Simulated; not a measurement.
# O on W(100): change of the work function, part 2 of 2

Aim: the work function of W(100) at several coverages of O (bridge site), and the dipole that each adsorbate carries.

Plane-wave DFT, PBE, built-in PAW (the session's first sound run).

So far, work function, upper face (eV): step 2 (the clean slab) 4.14; step 3 (21 atoms, coverage 0.25 ML, cell 2x2) 4.39; step 4 (22 atoms, coverage 0.5 ML, cell 2x2) 4.85.

**5. The covered slab, k-mesh 10×10×1, coverage 1 ML**

System of this step: W5O (O/W(100)). The cell holds 6 atoms: 5 W and 1 O. Cell: a = 3.160 Å, b = 3.160 Å, c = 25.870 Å, α = 90.0°, β = 90.0°, γ = 90.0°. Vacuum lies along c.

File input.yaml:

```yaml
crystal:
  lattice:
    - [3.16, 0.0, 0.0]
    - [0.0, 3.16, 0.0]
    - [0.0, 0.0, 25.8696648252]
  atoms:
    - { symbol: W, position: [0.0, 0.0, 0.3478978201] }
    - { symbol: W, position: [0.5, 0.5, 0.4089732152] }
    - { symbol: W, position: [0.0, 0.0, 0.4699303035] }
    - { symbol: W, position: [0.5, 0.5, 0.533451423] }
    - { symbol: W, position: [0.0, 0.0, 0.5885614981] }
    - { symbol: O, position: [0.5, 0.0, 0.6521021799] }
kpoints:
  mp_grid: { grid: [10, 10, 1] }
hamiltonian:
  xc: pbe
scf:
  occupations: { method: fermi_dirac, width: 0.1 }
  convergence: { dr2_threshold: 1.0e-08 }
efield:
  axis: 3
  dipole_correction: true
  ramp_position: 0.97
  ramp_width: 0.06
relax:
  f_tol: 0.02
  max_steps: 60
  constraints: [{ sites: [0, 1] }]
output:
  bader: true
  write_potential: true
  write_density: true
  volumetric_format: npy
```

The run is started by

```
$ dft run input.yaml --threads 4 --pin off --max-ram 12288MiB --backend cpu --events-out ev --progress --plain --runs-dir out
```

Run time: 76 s. Hardware: 4 threads of Arm Neoverse V1, shared host; peak memory 0.72 GiB; 5 min of CPU time.

Step by step:

| step | energy less that of the first step (eV) | largest force component (eV/Å) |
| --- | --- | --- |
| 1 | 0.0000 | 6.6658 |
| 2 | -1.5254 | 2.4722 |
| 3 | -1.7088 | 1.1469 |
| 4 | -1.7515 | 0.3812 |
| 5 | -1.7588 | 0.0400 |
| 6 | -1.7589 | 0.0108 |

Forces are held to the 4 operations that the run works with; a distortion that breaks them can't arise in this run.

The atoms that moved most (Å):

| atom | dx | dy | dz | length |
| --- | --- | --- | --- | --- |
| O6 | 0.000 | 0.000 | -0.290 | 0.290 |
| W5 | 0.000 | 0.000 | 0.225 | 0.225 |
| W4 | 0.000 | 0.000 | -0.066 | 0.066 |
| W3 | 0.000 | 0.000 | 0.026 | 0.026 |

Final coordinates:

```xyz
6
Lattice="3.1600 0.0000 0.0000 0.0000 3.1600 0.0000 0.0000 0.0000 25.8697" Properties=species:S:1:pos:R:3
W     0.0000    0.0000    9.0000
W     1.5800    1.5800   10.5800
W     0.0000    0.0000   12.1829
W     1.5800    1.5800   13.7345
W     0.0000    0.0000   15.4513
O     1.5800    0.0000   16.5798
```

The relaxation took 6 steps and lowered the energy by 1.8 eV; the largest force on the free atoms ends at 0.011 eV/Å.

The covered face has 5.87 eV, +1.73 eV against the clean one; the bare back face has moved by -0.06 eV, a measure of how thin the slab is.

**6. Work function against coverage**

This step: plane-wave DFT, PBE, built-in PAW; work function against coverage.

The runs are now put side by side.

Numbers from this step:

```
work function of the clean face     : 4.140 eV
largest change of the work function : 1.735 eV
```

Table of work function of the covered face by coverage:

| coverage (adsorbates/nm²) | work function of the covered face (eV) |
| --- | --- |
| 0.00 | 4.14 |
| 2.50 | 4.39 |
| 5.01 | 4.85 |
| 10.01 | 5.87 |

The dipole per adsorbate comes from the change of the cell's dipole. Coverage, by row:

| coverage (1/nm²) | coverage (ML) | work function (eV) | change (eV) | dipole per adsorbate, positive end outwards (debye) | mean height of the added atoms over the highest substrate atom (Å) |
| --- | --- | --- | --- | --- | --- |
| 2.504 | 0.25 | 4.39 | 0.2499 | -0.266 | 1.336 |
| 5.007 | 0.5 | 4.848 | 0.7077 | -0.375 | 1.301 |
| 10.01 | 1 | 5.875 | 1.735 | -0.476 | 1.129 |

**7. The slab at 0.25 ML, atoms frozen**

This step: plane-wave DFT, PBE, built-in PAW.

System of this step: W20O (O/W(100)). The cell holds 21 atoms: 20 W and 1 O. Its edges and angles: a = 6.320 Å, b = 6.320 Å, c = 25.870 Å, α = 90.0°, β = 90.0°, γ = 90.0°. Vacuum lies along c.

To see where the charge goes, the covered slab, the bare substrate and the adsorbate layer are each run at the same frozen positions and on the same grid.

File input.yaml:

```yaml
crystal:
  lattice:
    - [6.32, 0.0, 0.0]
    - [0.0, 6.32, 0.0]
    - [0.0, 0.0, 25.8696648252]
  atoms:
    - { symbol: W, position: [0.0, 0.0, 0.3478978201] }
    - { symbol: W, position: [0.25, 0.25, 0.4089732152] }
    - { symbol: W, position: [0.0010617035, 0.0, 0.4706321311] }
    - { symbol: W, position: [0.25, 0.2529795977, 0.5325290951] }
    - { symbol: W, position: [0.027462422, 0.0, 0.5941945752] }
    - { symbol: W, position: [0.0, 0.5, 0.3478978201] }
    - { symbol: W, position: [0.25, 0.75, 0.4089732152] }
    - { symbol: W, position: [-0.0019445877, 0.5, 0.4694947105] }
    - { symbol: W, position: [0.25, 0.7470204023, 0.5325290951] }
    - { symbol: W, position: [-0.0218311108, 0.5, 0.5880922508] }
    - { symbol: W, position: [0.5, 0.0, 0.3478978201] }
    - { symbol: W, position: [0.75, 0.25, 0.4089732152] }
    - { symbol: W, position: [0.4989382965, 0.0, 0.4706321311] }
    - { symbol: W, position: [0.75, 0.2475738257, 0.5331092038] }
    - { symbol: W, position: [0.472537578, 0.0, 0.5941945752] }
    - { symbol: W, position: [0.5, 0.5, 0.3478978201] }
    - { symbol: W, position: [0.75, 0.75, 0.4089732152] }
    - { symbol: W, position: [0.5019445877, 0.5, 0.4694947105] }
    - { symbol: W, position: [0.75, 0.7524261743, 0.5331092038] }
    - { symbol: W, position: [0.5218311108, 0.5, 0.5880922508] }
    - { symbol: O, position: [0.25, 0.0, 0.6458466034] }
kpoints:
  mp_grid: { grid: [5, 5, 1] }
hamiltonian:
  xc: pbe
scf:
  occupations: { method: fermi_dirac, width: 0.1 }
  convergence: { dr2_threshold: 1.0e-08 }
efield:
  axis: 3
  dipole_correction: true
  ramp_position: 0.97
  ramp_width: 0.06
output:
  write_potential: true
  write_density: true
  volumetric_format: npy
```

Run time: 96 s. Hardware: 4 threads; peak memory 4 GiB; 6.3 min of CPU time.

This step gave:

| Quantity | Value |
| --- | --- |
| energy at zero smearing | -208245.1708 eV |
| work function, upper face | 4.390 eV |
| work function, lower face | 4.248 eV |
| dipole along the normal | -0.03125 e·Å |
| step between the vacuum levels | 0.1416 eV |

The work function of the upper face is 4.39 eV.

**8. The substrate of the 0.25 ML cell alone**

System of this step: O/W(100), substrate alone, atoms held. The cell holds 20 atoms: 20 W. Cell: a = 6.320 Å, b = 6.320 Å, c = 25.870 Å, α = 90.0°, β = 90.0°, γ = 90.0°. Vacuum lies along c.

The second part, atoms unmoved.

Changes to input.yaml since step 7:

```diff
@@ -26,3 +26,2 @@
     - { symbol: W, position: [0.5218311108, 0.5, 0.5880922508] }
-    - { symbol: O, position: [0.25, 0.0, 0.6458466034] }
 kpoints:
```

Wall time 89 s (4 threads); peak memory 3.9 GiB.

Numbers from this step:

| Quantity | Value |
| --- | --- |
| energy at zero smearing | -207675.7922 eV |
| work function, upper face | 4.260 eV |
| dipole along the normal | -0.003675 e·Å |

The work function of the upper face is 4.26 eV.

**9. The adsorbate layer of the 0.25 ML cell alone**

System of this step: O/W(100), adsorbate layer alone, atoms held. The cell holds 1 atom: 1 O. Its edges and angles: a = 6.320 Å, b = 6.320 Å, c = 25.870 Å, α = 90.0°, β = 90.0°, γ = 90.0°. Vacuum lies along c.

The third part; a free layer of atoms may carry a moment, so spin is on.

input.yaml, the sections that differ from step 8:

```yaml
crystal:
  lattice:
    - [6.32, 0.0, 0.0]
    - [0.0, 6.32, 0.0]
    - [0.0, 0.0, 25.8696648252]
  atoms:
    - { symbol: O, position: [0.25, 0.0, 0.6458466034], spin: 1.0 }
magnetization:
  spin_polarized: true
# kpoints, hamiltonian, scf, efield, output: as in step 8
```

Run time: 8.6 s. Hardware: 4 threads; peak memory 0.92 GiB.

Numbers from this step:

```
energy at zero smearing   : -561.6584 eV
total moment              : 2.000 μB
site moments              : 2.000 μB
work function, upper face : 7.297 eV
dipole along the normal   : 6.08e-6 e·Å
```

Site moment by atom:

| atom | site moment (μB) |
| --- | --- |
| O1 | 2.00 |

The free layer carries a moment of 2.0 μB a cell.

**10. Where the charge went at 0.25 ML**

This step: plane-wave DFT, PBE, built-in PAW; density difference on adsorption.

The densities of the parts are taken from that of the whole and averaged over planes; the first moment of what is left gives the step in the potential.

Numbers from this step:

```
largest charge moved                 : -0.002043 e/Å²
potential step from the moved charge : 0.1241 eV
```

The electron density difference oscillates, so the rows of the table below give means over windows of 1 Å about each position, cut where the curve ends. Its maxima inside the range that stand out by 2 % of the span (Å: e/Å³): 11.1: 2.0e-4, 12.2: 1.8e-4, 13.8: 0.00226, 14.9: 2.3e-4, 16.2: 0.00482, 17.1: 0.00486. Its minima: 9.8: -1.7e-4, 11.8: -3.3e-4, 12.6: -2.0e-4, 14.4: -0.00103, 15.8: -0.00380, 16.7: -0.00579, 18.3: -3.3e-4.

Planar mean, whole system less its parts. Electron density difference against z; means over each step:

z (Å), electron density difference (e/Å³) and a bar from the least value:
```
        4    0.00000 ##################
        5    0.00000 ##################
        6   -0.00001 ##################
        7   -0.00001 ##################
        8    0.00012 ####################
        9   -0.00004 #################
       10   -0.00007 #################
       11    0.00003 ##################
       12   -0.00010 ################
       13    0.00019 #####################
       14    0.00054 ###########################
       15   -0.00101 
       16   -0.00014 ###############
       17    0.00069 ##############################
       18    0.00000 ##################
       19   -0.00015 ###############
       20   -0.00002 #################
       21    0.00000 ##################
       22    0.00000 ##################
```

The electrons moved below z oscillates, so the rows of the table below give means over windows of 1 Å about each position, cut where the curve ends. Its maxima inside the range that stand out by 2 % of the span (Å: e/Å²): 8.5: 1.0e-4, 11.2: 4.4e-5, 13.9: 1.0e-3, 14.9: 6.0e-4, 16.4: -4.3e-4, 17.7: 3.6e-4. Its minima: 10.1: -2.7e-5, 12.8: -1.4e-4, 14.7: 5.3e-4, 16.0: -0.00204, 16.8: -0.00178.

Planar mean, whole system less its parts. Table of electrons moved below z by z; means over each step:

| z (Å) | electrons moved below z (e/Å²) |
| --- | --- |
| 4 | -1.1e-7 |
| 5 | -9.0e-7 |
| 6 | -5.6e-6 |
| 7 | -1.9e-5 |
| 8 | 3.6e-5 |
| 9 | 8.0e-5 |
| 10 | -6.0e-6 |
| 11 | 7.9e-6 |
| 12 | -9.5e-5 |
| 13 | -6.3e-5 |
| 14 | 7.3e-4 |
| 15 | 3.2e-4 |
| 16 | -0.00128 |
| 17 | -7.6e-4 |
| 18 | 2.8e-4 |
| 19 | 7.3e-5 |
| 20 | 9.8e-6 |
| 21 | 8.7e-7 |
| 22 | -1.7e-7 |
| 23 | -2.8e-7 |
| 24 | -2.9e-7 |
| 25 | -2.9e-7 |

**11. Varying the input**

This step: plane-wave DFT, PBE, built-in PAW.

System of this step: W5O (O/W(100)). The cell holds 6 atoms: 5 W and 1 O. Its edges and angles: a = 3.160 Å, b = 3.160 Å, c = 25.870 Å, α = 90.0°, β = 90.0°, γ = 90.0°. Vacuum lies along c.

A run with a changed input: it repeats the earlier run at 1 ML with scf.mixing.algorithm to msr1, scf.mixing.beta to 0.05, scf.mixing.ndim to 4 and kpoints.mp_grid.shift to [0.5, 0.5, 0.0].

File input.yaml:

```yaml
crystal:
  lattice:
    - [3.16, 0.0, 0.0]
    - [0.0, 3.16, 0.0]
    - [0.0, 0.0, 25.8696648252]
  atoms:
    - { symbol: W, position: [0.0, 0.0, 0.3478978201] }
    - { symbol: W, position: [0.5, 0.5, 0.4089732152] }
    - { symbol: W, position: [0.0, 0.0, 0.4699303035] }
    - { symbol: W, position: [0.5, 0.5, 0.533451423] }
    - { symbol: W, position: [0.0, 0.0, 0.5885614981] }
    - { symbol: O, position: [0.5, 0.0, 0.6521021799] }
kpoints:
  mp_grid: { grid: [10, 10, 1], shift: [0.5, 0.5, 0.0] }
hamiltonian:
  xc: pbe
scf:
  occupations: { method: fermi_dirac, width: 0.1 }
  convergence: { dr2_threshold: 1.0e-08 }
  mixing: { algorithm: msr1, beta: 0.05, ndim: 4 }
efield:
  axis: 3
  dipole_correction: true
  ramp_position: 0.97
  ramp_width: 0.06
relax:
  f_tol: 0.02
  max_steps: 60
  constraints: [{ sites: [0, 1] }]
output:
  bader: true
  write_potential: true
  write_density: true
  volumetric_format: npy
```

The job ended after 57 s (4 threads; peak memory 0.66 GiB).

The steps of the relaxation:

| step | energy less that of the first step (eV) | largest force component (eV/Å) |
| --- | --- | --- |
| 1 | 0.0000 | 6.7245 |
| 2 | -1.5176 | 2.5518 |
| 3 | -1.7113 | 1.2228 |
| 4 | -1.7649 | 0.1406 |
| 5 | -1.7656 | 0.0103 |

The run keeps the 4 symmetry operations that it works with, so distortions that break them were not tested.

The atoms that moved most (Å):

| atom | dx | dy | dz | length |
| --- | --- | --- | --- | --- |
| O6 | 0.000 | 0.000 | -0.284 | 0.284 |
| W5 | 0.000 | 0.000 | 0.228 | 0.228 |
| W4 | 0.000 | 0.000 | -0.065 | 0.065 |
| W3 | 0.000 | 0.000 | 0.026 | 0.026 |

Final coordinates:

```xyz
6
Lattice="3.1600 0.0000 0.0000 0.0000 3.1600 0.0000 0.0000 0.0000 25.8697" Properties=species:S:1:pos:R:3
W     0.0000    0.0000    9.0000
W     1.5800    1.5800   10.5800
W     0.0000    0.0000   12.1829
W     1.5800    1.5800   13.7348
W     0.0000    0.0000   15.4543
O     1.5800    0.0000   16.5855
```

Numbers from this step:

```
energy at zero smearing        : -52487.9137 eV
work function, upper face      : 5.866 eV
work function, lower face      : 4.162 eV
dipole along the normal        : -0.09404 e·Å
step between the vacuum levels : 1.704 eV
```

| quantity | this run | earlier run | difference |
| --- | --- | --- | --- |
| work function, upper face (eV) | 5.866 | 5.875 | -0.0087 |
| work function, lower face (eV) | 4.162 | 4.188 | -0.026 |
| dipole along the normal (e·Å) | -0.09404 | -0.09311 | -9.3e-4 |

What moves beyond 0.01 in its unit (for the dipole 0.5 % and 5e-5 e·Å): work function, lower face (-0.0256 eV) and dipole along the normal (-0.000929 e·Å).

**12. Varying the input**

This step: plane-wave DFT, PBE, built-in PAW, but for the change named below.

System of this step: W(100). The cell holds 5 atoms: 5 W. Cell: a = 3.160 Å, b = 3.160 Å, c = 24.320 Å, α = 90.0°, β = 90.0°, γ = 90.0°. Vacuum lies along c.

Another changed input: it repeats the earlier run at 0 ML with hamiltonian.xc from pbe to revpbe and scf.convergence.dr2_threshold from 1e-08 to 1e-11.

input.yaml, the sections that differ from step 11:

```yaml
crystal:
  lattice:
    - [3.16, 0.0, 0.0]
    - [0.0, 3.16, 0.0]
    - [0.0, 0.0, 24.32]
  atoms:
    - { symbol: W, position: [0.0, 0.0, 0.3700657895] }
    - { symbol: W, position: [0.5, 0.5, 0.4350328947] }
    - { symbol: W, position: [0.0, 0.0, 0.5] }
    - { symbol: W, position: [0.5, 0.5, 0.5649671053] }
    - { symbol: W, position: [0.0, 0.0, 0.6299342105] }
kpoints:
  mp_grid: { grid: [10, 10, 1] }
hamiltonian:
  xc: revpbe
scf:
  occupations: { method: fermi_dirac, width: 0.1 }
  convergence: { dr2_threshold: 1.0e-11 }
output:
  write_potential: true
  write_density: true
  volumetric_format: npy
# efield, relax: as in step 11
```

The job ended after 30 s (4 threads; peak memory 0.62 GiB).

Relaxation path:

| step | energy less that of the first step (eV) | largest force component (eV/Å) |
| --- | --- | --- |
| 1 | 0.0000 | 1.6557 |
| 2 | 0.1523 | 2.5350 |
| 3 | -0.1055 | 0.2807 |
| 4 | -0.1084 | 0.0368 |
| 5 | -0.1087 | 0.0016 |

Relaxation step 2 was tried and not accepted.

The run keeps the 8 symmetry operations that it works with, so distortions that break them were not tested.

The atoms that moved most (Å):

| atom | dx | dy | dz | length |
| --- | --- | --- | --- | --- |
| W4 | 0.000 | 0.000 | 0.080 | 0.080 |
| W5 | 0.000 | 0.000 | -0.062 | 0.062 |
| W3 | 0.000 | 0.000 | 0.009 | 0.009 |

The relaxed structure:

```xyz
5
Lattice="3.1600 0.0000 0.0000 0.0000 3.1600 0.0000 0.0000 0.0000 24.3200" Properties=species:S:1:pos:R:3
W     0.0000    0.0000    9.0000
W     1.5800    1.5800   10.5800
W     0.0000    0.0000   12.1695
W     1.5800    1.5800   13.8203
W     0.0000    0.0000   15.2582
```

This step gave:

| Quantity | Value |
| --- | --- |
| energy at zero smearing | -51964.4209 eV |
| work function, upper face | 4.008 eV |
| work function, lower face | 4.115 eV |
| dipole along the normal | 0.005941 e·Å |
| step between the vacuum levels | -0.1077 eV |

| quantity | this run | earlier run | difference |
| --- | --- | --- | --- |
| work function, upper face (eV) | 4.008 | 4.140 | -0.13 |
| work function, lower face (eV) | 4.115 | 4.249 | -0.13 |
| dipole along the normal (e·Å) | 0.005941 | 0.006030 | -8.9e-5 |

What moves beyond 0.01 in its unit (for the dipole 0.5 % and 5e-5 e·Å): work function, lower face (-0.134 eV), work function, upper face (-0.133 eV) and dipole along the normal (-8.87e-05 e·Å).

**13. What came out**

| Property | Result |
| --- | --- |
| work function of the clean face | 4.14 eV |
| work function at 0.25 ML | 4.39 eV |
| work function at 0.5 ML | 4.85 eV |
| work function at 1 ML | 5.87 eV |
| dipole per adsorbate at 0.25 ML, positive end outwards | -0.27 D |
| step of the potential from the moved charge at 0.25 ML, upper less lower side, atoms held | 0.124 eV |

What this shows: O raises the work function of W(100) at the lowest coverage, by 0.25 eV: the adsorbate layer has its negative end outwards. The slab has 5 layers, at the tabulated experimental lattice constant, one starting site was run, and quantum-size effects of a slab this thin can reach one or two tenths of an eV.

[Logs are printed without paths, hosts, clocks, repeated set-up lines and the standing remarks that a program may print on its own settings, such as how far it seeks lower states.]

[Hosts, paths, dates, database ids (printed as entryN), source tags and the programs' standing remarks are cut or masked in the printed files.]

[Maps of the electrostatic potential energy from the program leave out the sawtooth potential of an applied field or a dipole correction, so their vacuum need not be flat; planar profiles and work functions include it.]
